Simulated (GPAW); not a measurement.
## Settings that the conductance of a Rh chain with an O atom bridging one bond needs

Aim: the cheapest settings that leave the conductance of a Rh chain with an O atom bridging one bond unchanged.

Program: GPAW 26.7.0. Level of theory: GPAW LCAO, PAW setups; Landauer transmission from Green's functions with principal layers (ASE), zero bias. Results are calculated unless marked as measured.

Report form: the programs' logs are mostly left out.

### 1. Starting point

The cell holds 15 atoms: 14 Rh and 1 O. Cell: a = 9.000 Å, b = 9.000 Å, c = 32.400 Å, α = 90.0°, β = 90.0°, γ = 90.0°. Regions: left lead, 7 atoms (7 Rh); channel, 1 atom (1 O); right lead, 7 atoms (7 Rh). Vacuum lies along a and b. The structure is stacked along c, and the current runs across the ab planes.

### 2. Base settings

All settings start at ordinary values; they are then varied in turn, with meshes following the cell where its length changes.

Contents of run.py:

```python
import json
import numpy as np
from ase import Atoms
from ase.transport.calculators import TransportCalculator
from gpaw import GPAW, FermiDirac
from gpaw.lcao.tools import get_lcao_hamiltonian
from scipy.linalg import eigh

# The junction with lead layers at both ends, along the third cell vector
device = Atoms(
    ['Rh', 'Rh', 'Rh', 'Rh', 'Rh', 'Rh', 'Rh', 'O', 'Rh', 'Rh', 'Rh', 'Rh', 'Rh', 'Rh', 'Rh'],
    positions=[
        [4.50000, 4.50000, 1.15000],
        [4.50000, 4.50000, 3.45000],
        [4.50000, 4.50000, 5.75000],
        [4.50000, 4.50000, 8.05000],
        [4.50000, 4.50000, 10.35000],
        [4.50000, 4.50000, 12.65000],
        [4.50000, 4.50000, 14.95000],
        [5.58559, 4.50000, 16.20000],
        [4.50000, 4.50000, 17.45000],
        [4.50000, 4.50000, 19.75000],
        [4.50000, 4.50000, 22.05000],
        [4.50000, 4.50000, 24.35000],
        [4.50000, 4.50000, 26.65000],
        [4.50000, 4.50000, 28.95000],
        [4.50000, 4.50000, 31.25000]],
    cell=[[9.0, 0.0, 0.0], [0.0, 9.0, 0.0], [0.0, 0.0, 32.4]],
    pbc=True)

# One principal layer of the lead: the first 5 atoms of the device
lead = Atoms(
    ['Rh', 'Rh', 'Rh', 'Rh', 'Rh'],
    positions=[
        [4.50000, 4.50000, 1.15000],
        [4.50000, 4.50000, 3.45000],
        [4.50000, 4.50000, 5.75000],
        [4.50000, 4.50000, 8.05000],
        [4.50000, 4.50000, 10.35000]],
    cell=[[9.0, 0.0, 0.0], [0.0, 9.0, 0.0], [0.0, 0.0, 11.5]],
    pbc=True)

settings = dict(mode='lcao', basis='dzp', xc='PBE', h=0.18,
                occupations=FermiDirac(0.1), maxiter=250,
                mixer=dict(beta=0.1, nmaxold=8, weight=100.0),
                convergence=dict(density=0.0001))
energies = np.arange(-2, 2 + 1e-9, 0.05)
eta = 0.0001
n1, n2 = 1, 1
# k and -k transmit alike, so half of the mesh across the current serves
mesh = [(i, j) for i in range(n1) for j in range(n2) if (i, j) <= (-i % n1, -j % n2)]
weights = np.array([1 if (i, j) == (-i % n1, -j % n2) else 2 for i, j in mesh]) / (n1 * n2)


def ground_state(atoms, size, txt):
    atoms.calc = GPAW(kpts={'size': size, 'gamma': True}, symmetry={'tolerance': 1e-3}, txt=txt, **settings)
    atoms.get_potential_energy()
    return atoms.calc.get_fermi_level()


def blocks(atoms, fermi, points, nz, cells):
    """H - E_F S and S between cell 0 and the cells above it, at each point across the current."""
    kz = np.arange(nz) / nz
    calc = atoms.calc.fixed_density(kpts=[(*k, z) for k in points for z in kz], symmetry='off', txt=None)
    H, S = get_lcao_hamiltonian(calc)
    H = (H - fermi * S).reshape(len(H), len(points), nz, *S.shape[1:])
    S = S.reshape(H.shape[1:])
    phases = [np.exp(-2j * np.pi * kz * R) / nz for R in cells]
    return [(np.einsum('skzij,z->ksij', H, p), np.einsum('kzij,z->kij', S, p)) for p in phases]


def pair(a, b):
    return np.block([[a, b], [b.T.conj(), a]])


def count_channels(h, s, cells, nk=240):
    """Half the number of times that the lead's bands cross each energy, unfolded to its shortest repeat."""
    b = len(h) // cells
    bands = []
    for k in (np.arange(nk + 1) + 0.5) / nk:
        hk, sk = h[:b, :b].copy(), s[:b, :b].copy()
        for R in range(1, cells):
            phase, block = np.exp(2j * np.pi * k * R), slice(R * b, (R + 1) * b)
            hk += h[:b, block] * phase + (h[:b, block] * phase).T.conj()
            sk += s[:b, block] * phase + (s[:b, block] * phase).T.conj()
        bands.append(eigh(hk, sk, eigvals_only=True))
    below = np.array(bands)[:, :, None] < energies
    return (below[1:] != below[:-1]).sum((0, 1)) / 2


fermi_lead = ground_state(lead, (1, 1, 10), 'lead.txt')
fermi_device = ground_state(device, (1, 1, 3), 'device.txt')
T, channels, eigen, tail, misfit, shifts = [], [], [], 0.0, 0.0, []
for first in range(0, len(mesh), 493):
    points = [(i / n1, j / n2) for i, j in mesh[first:first + 493]]
    (H0k, S0k), (H1k, S1k), (H2k, _) = blocks(lead, fermi_lead, points, 5, range(3))
    [(Hk, Sk)] = blocks(device, fermi_device, points, 2, [0])
    tail = max(tail, abs(H2k).max())
    for H0, S0, H1, S1, H, S in zip(H0k, S0k, H1k, S1k, Hk, Sk):
        n = len(S0)
        # Shift the lead onto the potential of the device's first layer
        shift = ((H[:, 0, 0] - H0[:, 0, 0]) / S0[0, 0]).real.mean()
        shifts.append(shift)
        misfit = max(misfit, abs(H[:, :n, :n] - H0 - shift * S0).max())
        Tk, Ck, Ek = [], [], []
        for s in range(len(H)):
            t = s % len(H0)  # a lead without moments serves both spins
            h1, s1 = pair(H0[t] + shift * S0, H1[t] + shift * S1), pair(S0, S1)
            leads = dict(h1=h1, s1=s1, energies=energies, eta=eta, eta1=eta, eta2=eta)
            calc = TransportCalculator(h=H[s], s=S, eigenchannels=0, **leads)
            Tk.append(calc.get_transmission())
            Ck.append(count_channels(h1, s1, 10))
        T.append(Tk)
        channels.append(Ck)
        eigen.append(Ek)
T, channels = np.array(T), np.array(channels)
mean, open_channels = np.einsum('kse,k->se', T, weights), np.einsum('kse,k->se', channels, weights)

print(f'basis functions: device {len(S)}, principal layer {n}')
print(f'Fermi level: lead {fermi_lead:.4f} eV, device {fermi_device:.4f} eV; lead shifted by {np.mean(shifts):.4f} eV')
print(f'largest coupling past the next layer {tail:.2e} eV, largest misfit of the first layer {misfit:.3f} eV')
print('  E-E_F (eV)   ' + 'T (one spin)  channels')
for e, t, c in zip(energies, mean.T, open_channels.T):
    print(f'{e:10.3f}  ', *[f'{x:11.4e}' for x in t], *[f'{x:9.4f}' for x in c])

kT = 8.617333e-5 * 300
fine = np.linspace(energies[0], energies[-1], 4001)
both = np.exp(np.interp(fine, energies, np.log(np.maximum(mean.sum(0) * 2 / len(mean), 1e-30))))
fermi = lambda mu: 1 / (1 + np.exp(np.clip((fine - mu) / kT, -200, 200)))
slope = fermi(0) * (1 - fermi(0)) / kT
G = np.trapezoid(both * slope, fine) / 2
seebeck = -np.trapezoid(both * slope * fine, fine) / (2 * G * 300) * 1e6
print(f'conductance at 300 K: {G:.5g} G0 a cell; thermopower {seebeck:.4g} uV/K')
bias = [0.1, 0.2, 0.5, 1.0, 1.5, 2.0]
current = [38.74 * np.trapezoid(both * (fermi(V / 2) - fermi(-V / 2)), fine) for V in bias]
for V, I in zip(bias, current):
    print(f'current from the zero-bias T(E) at {V} V: {I:.5g} uA')
zero = abs(energies).argmin()
json.dump(dict(energies=energies.tolist(), T=mean.tolist(), channels=open_channels.tolist(), G=G, seebeck=seebeck,
               bias=bias, current=current, tail=tail, misfit=misfit, shift=np.mean(shifts), n_device=len(S), n_lead=n,
               fermi=[fermi_lead, fermi_device], energy=device.get_potential_energy(),
               moments=device.get_magnetic_moments().tolist(), mesh=mesh, weights=weights.tolist(),
               T_k=T[:, :, zero].tolist(), eigen=np.array(eigen[0]).tolist()), open('result.json', 'w'))
```

The run is started by

```bash
> OMP_NUM_THREADS=1 OPENBLAS_NUM_THREADS=1 python run.py
```

Elapsed: 7.3 min, on 1 thread of Intel Xeon Platinum 8259CL at 2.50GHz (Skylake/Cascade Lake), shared host; peak memory 2 GiB.

This run has no spin polarisation, although Rh can carry a moment.

This step gave:

| Item | Value |
| --- | --- |
| conductance | 2.604 G₀ |
| largest coupling past the next principal layer | 2.07e-4 eV |
| largest misfit of the first principal layer | 0.05258 eV |
| shift that aligns the lead | -0.001068 eV |
| basis functions of the junction | 391 |
| basis functions of a principal layer | 135 |
| transmission at the Fermi level (one spin) | 2.545 |

One spin. Table of transmission, zone mean by energy, zero at the Fermi level:

energy (eV), transmission, zone mean and a bar from the least value:
```
   -2.000       1.62 ########
   -1.800       1.70 #########
   -1.600       1.77 ##########
   -1.400       2.37 ###############
   -1.200       2.95 ###################
   -1.000       3.08 #####################
   -0.950       4.20 ##############################
   -0.800       3.46 ########################
   -0.600       3.51 ########################
   -0.400       3.33 #######################
   -0.200       3.25 ######################
    0.000       2.54 ################
    0.200       2.33 ##############
    0.400       2.05 ############
    0.600       1.73 #########
    0.800       1.38 ######
    1.000       0.96 ###
    1.200       0.64 
    1.400       0.65 
    1.600       0.76 #
    1.800       0.94 ###
    2.000       0.91 ##
```

Not self-consistent under bias; the bias window is split evenly. The current through one cell, from the zero-bias transmission by bias:

```tsv
bias (V)	current through one cell, from the zero-bias transmission (μA)
0.100	20.3
0.200	41.0
0.500	105
1.000	210
1.500	310
2.000	401
```

Couplings past the next layer reach 2.1e-4 eV, small enough to drop; the matrix elements of the cell's first layer differ from the bulk lead's by up to 0.053 eV. That layer keeps its own values in the calculation, and only beyond it is the lead taken as perfect. The Fermi levels of lead and junction count from different zeros of potential, one for each periodic cell; with both set to zero, the small remaining shift is what aligns them. By hand: G = 2.604 × 77.48 μS = 202 μS, a resistance of 4.96 kΩ; at 0.1 V a linear junction would pass 20.2 μA, and the integral over the bias window gives 20.3 μA.

### 3. Density threshold: conv = 0.1

The Hamiltonian is taken from the last density. The density threshold is one of the tests that end the cycle; the energy must settle too, so a loose value may not be the test that decides.

Changes to run.py since step 2:

```diff
@@ -45,3 +45,3 @@
                 mixer=dict(beta=0.1, nmaxold=8, weight=100.0),
-                convergence=dict(density=0.0001))
+                convergence=dict(density=0.1))
 energies = np.arange(-2, 2 + 1e-9, 0.05)
```

Run time: 3.6 min. Hardware: 1 thread; peak memory 2 GiB.

Numbers from this step:

- conductance: 2.569 G₀
- largest misfit of the first principal layer: 0.3551 eV
- shift that aligns the lead: -0.007247 eV
- transmission at the Fermi level (one spin): 2.568

One spin. Table of transmission, zone mean by energy, zero at the Fermi level:

```tsv
energy (eV)	transmission, zone mean
-2.00	1.56
-1.90	1.59
-1.80	1.63
-1.70	1.69
-1.55	1.76
-1.45	1.71
-1.35	2.17
-1.25	2.83
-1.15	2.92
-1.05	2.88
-0.95	3.94
-0.90	3.39
-0.80	3.24
-0.70	3.55
-0.65	3.77
-0.60	3.63
-0.50	3.20
-0.40	3.37
-0.35	3.63
-0.25	3.00
-0.15	2.66
-0.10	3.04
-0.05	2.50
0.00	2.57
0.05	2.57
0.15	2.38
0.25	0.784
0.30	2.27
0.40	1.94
0.50	1.86
0.60	1.90
0.70	1.93
0.80	1.70
0.90	1.51
1.05	0.906
1.15	0.669
1.25	0.657
1.35	0.659
1.45	0.671
1.55	0.699
1.70	0.780
1.80	0.862
1.90	0.955
2.00	0.997
```

Not self-consistent under bias; the bias window is split evenly. Current through one cell, from the zero-bias transmission against bias:

```tsv
bias (V)	current through one cell, from the zero-bias transmission (μA)
0.100	20.0
0.200	40.2
0.500	97.3
1.000	197
1.500	300
2.000	394
```

The conductance, 2.57 G₀, lies 1.3 % below that of the base run. The first layer now differs from the lead by 0.36 eV after a shift of -0.0072 eV, a far poorer match of lead and junction than at the start, whatever the conductance shows.

### 4. Varying the density threshold: conv = 0.01

Changes to run.py since step 3:

```diff
@@ -45,3 +45,3 @@
                 mixer=dict(beta=0.1, nmaxold=8, weight=100.0),
-                convergence=dict(density=0.1))
+                convergence=dict(density=0.01))
 energies = np.arange(-2, 2 + 1e-9, 0.05)
```

Wall time 4.3 min (1 thread); peak memory 2 GiB.

Numbers from this step:

* conductance: 2.582 G₀
* largest misfit of the first principal layer: 0.1164 eV
* shift that aligns the lead: 0.003244 eV
* transmission at the Fermi level (one spin): 2.538

One spin. The transmission, zone mean by energy, zero at the Fermi level:

```tsv
energy (eV)	transmission, zone mean
-2.000	1.61
-1.800	1.70
-1.600	1.78
-1.550	1.80
-1.400	2.21
-1.250	2.91
-1.200	0.218
-1.000	3.06
-0.950	4.10
-0.800	3.40
-0.650	3.49
-0.600	3.48
-0.400	3.36
-0.200	3.30
0.000	2.54
0.200	2.22
0.400	2.09
0.600	1.79
0.800	1.40
1.000	0.951
1.200	0.641
1.400	0.621
1.600	0.755
1.800	0.937
2.000	0.920
```

Not self-consistent under bias; the bias window is split evenly. Table of current through one cell, from the zero-bias transmission by bias:

```tsv
bias (V)	current through one cell, from the zero-bias transmission (μA)
0.100	20.1
0.200	40.5
0.500	104
1.000	211
1.500	311
2.000	401
```

The conductance, 2.58 G₀, lies 0.8 % below that of the base run.

### 5. Density threshold: conv = 0.001

Changes to run.py since step 4:

```diff
@@ -45,3 +45,3 @@
                 mixer=dict(beta=0.1, nmaxold=8, weight=100.0),
-                convergence=dict(density=0.01))
+                convergence=dict(density=0.001))
 energies = np.arange(-2, 2 + 1e-9, 0.05)
```

Elapsed: 5.4 min, on 1 thread; peak memory 2 GiB.

One spin. Table of transmission, zone mean by energy, zero at the Fermi level:

energy (eV), transmission, zone mean and a bar from the least value:
```
    -2.00       1.62 ########
    -1.85       1.68 #########
    -1.70       1.74 #########
    -1.60       1.77 ##########
    -1.45       1.85 ##########
    -1.30       2.83 ###################
    -1.15       2.95 ####################
    -1.05       3.03 ####################
    -0.95       4.18 ##############################
    -0.90       3.35 #######################
    -0.75       3.50 ########################
    -0.60       3.51 ########################
    -0.50       3.40 #######################
    -0.35       3.31 #######################
    -0.20       3.24 ######################
    -0.05       2.73 ##################
     0.00       2.54 ################
     0.05       2.50 ################
     0.20       2.33 ##############
     0.35       2.11 #############
     0.50       1.88 ###########
     0.60       1.72 #########
     0.75       1.47 #######
     0.90       1.12 ####
     1.05       0.81 #
     1.15       0.64 
     1.30       0.64 
     1.45       0.68 
     1.60       0.76 #
     1.70       0.85 ##
     1.85       0.98 ###
     2.00       0.91 ##
```

The conductance equals that of the base run to 0.2 %.

### 6. Density threshold: conv = 1e-06

Changes to run.py since step 5:

```diff
@@ -45,3 +45,3 @@
                 mixer=dict(beta=0.1, nmaxold=8, weight=100.0),
-                convergence=dict(density=0.001))
+                convergence=dict(density=1e-06))
 energies = np.arange(-2, 2 + 1e-9, 0.05)
```

It took 11 min on 1 thread; peak memory 2 GiB.

The conductance equals that of the base run to 0.2 %.

### 7. Convergence in the density threshold

The runs and the base run on one axis.

This step: convergence of the conductance (GPAW 26.7.0).

The conductance by log10 of the density threshold:

```tsv
log10 of the density threshold	conductance (G₀)
-6.00	2.61
-4.00	2.60
-3.00	2.60
-2.00	2.58
-1.00	2.57
```

### 8. Varying the grid spacing

The real-space grid carries density and potential; a coarse one breaks translation symmetry along the lead and scatters electrons that should pass.

This step: GPAW LCAO, PAW setups; Landauer transmission from Green's functions with principal layers (ASE), zero bias (GPAW 26.7.0).

Changes to run.py since step 6:

```diff
@@ -42,6 +42,6 @@
 
-settings = dict(mode='lcao', basis='dzp', xc='PBE', h=0.18,
+settings = dict(mode='lcao', basis='dzp', xc='PBE', h=0.3,
                 occupations=FermiDirac(0.1), maxiter=250,
                 mixer=dict(beta=0.1, nmaxold=8, weight=100.0),
-                convergence=dict(density=1e-06))
+                convergence=dict(density=0.0001))
 energies = np.arange(-2, 2 + 1e-9, 0.05)
```

Wall time 2.1 min (1 thread); peak memory 0.63 GiB.

Numbers from this step:

| Item | Value |
| --- | --- |
| conductance | 2.586 G₀ |
| largest misfit of the first principal layer | 0.04931 eV |
| shift that aligns the lead | -0.003244 eV |
| transmission at the Fermi level (one spin) | 2.562 |

One spin. Table of transmission, zone mean by energy, zero at the Fermi level:

energy (eV), transmission, zone mean and a bar from the least value:
```
    -2.00       1.62 ########
    -1.85       1.68 #########
    -1.70       1.74 #########
    -1.60       1.77 ##########
    -1.45       1.95 ###########
    -1.30       2.83 ##################
    -1.15       2.95 ###################
    -1.05       3.05 ####################
    -0.95       4.21 ##############################
    -0.90       3.35 #######################
    -0.75       3.48 ########################
    -0.60       3.49 ########################
    -0.50       3.38 #######################
    -0.35       3.30 ######################
    -0.20       3.24 ######################
    -0.05       2.61 #################
     0.00       2.56 ################
     0.05       2.52 ################
     0.20       2.37 ###############
     0.35       2.18 #############
     0.50       1.97 ###########
     0.60       1.82 ##########
     0.75       1.56 ########
     0.90       1.21 #####
     1.05       0.90 ##
     1.15       0.64 
     1.30       0.64 
     1.45       0.68 
     1.60       0.77 #
     1.70       0.86 ##
     1.85       0.99 ###
     1.90       1.00 ###
     2.00       0.87 ##
```

Not self-consistent under bias; the bias window is split evenly. Current through one cell, from the zero-bias transmission against bias:

```tsv
bias (V)	current through one cell, from the zero-bias transmission (μA)
0.100	20.1
0.200	40.8
0.500	105
1.000	211
1.500	312
2.000	405
```

The conductance, 2.59 G₀, lies 0.7 % below that of the base run.

### 9. Grid spacing: h = 0.26

Changes to run.py since step 8:

```diff
@@ -42,3 +42,3 @@
 
-settings = dict(mode='lcao', basis='dzp', xc='PBE', h=0.3,
+settings = dict(mode='lcao', basis='dzp', xc='PBE', h=0.26,
                 occupations=FermiDirac(0.1), maxiter=250,
```

It took 3.2 min on 1 thread; peak memory 0.89 GiB.

This step gave:

```yaml
conductance: 2.610 G₀
largest_misfit_of_the_first_principal_layer: 0.05272 eV
shift_that_aligns_the_lead: -0.001694 eV
transmission_at_the_fermi_level_one_spin: 2.550
```

One spin. Table of transmission, zone mean by energy, zero at the Fermi level:

energy (eV), transmission, zone mean and a bar from the least value:
```
    -2.00       1.62 ########
    -1.85       1.68 #########
    -1.70       1.74 #########
    -1.60       1.77 ##########
    -1.45       1.86 ##########
    -1.30       2.84 ##################
    -1.15       2.95 ###################
    -1.05       3.05 ####################
    -0.95       4.21 ##############################
    -0.90       3.36 #######################
    -0.75       3.49 ########################
    -0.60       3.51 ########################
    -0.50       3.40 #######################
    -0.35       3.32 #######################
    -0.20       3.26 ######################
    -0.05       2.75 ##################
     0.00       2.55 ################
     0.05       2.51 ################
     0.20       2.33 ##############
     0.35       2.12 ############
     0.50       1.90 ###########
     0.60       1.74 #########
     0.75       1.48 #######
     0.90       1.12 ####
     1.05       0.84 ##
     1.15       0.64 
     1.30       0.64 
     1.45       0.68 
     1.60       0.76 #
     1.70       0.85 ##
     1.85       0.99 ###
     2.00       0.90 ##
```

Not self-consistent under bias; the bias window is split evenly. Table of current through one cell, from the zero-bias transmission by bias:

```tsv
bias (V)	current through one cell, from the zero-bias transmission (μA)
0.100	20.3
0.200	41.2
0.500	106
1.000	211
1.500	311
2.000	402
```

The conductance, 2.61 G₀, lies 0.2 % above that of the base run.

### 10. Varying the grid spacing

Changes to run.py since step 9:

```diff
@@ -42,3 +42,3 @@
 
-settings = dict(mode='lcao', basis='dzp', xc='PBE', h=0.26,
+settings = dict(mode='lcao', basis='dzp', xc='PBE', h=0.22,
                 occupations=FermiDirac(0.1), maxiter=250,
```

Wall time 4.3 min (1 thread); peak memory 1.1 GiB.

The conductance equals that of the base run to 0.2 %.

[end of part 1 of 2]

[Logs are printed without paths, hosts, clocks, repeated set-up lines and the standing remarks that a program may print on its own settings, such as how far it seeks lower states.]

[Hosts, paths, dates, database ids (printed as entryN), source tags and the programs' standing remarks are cut or masked in the printed files.]
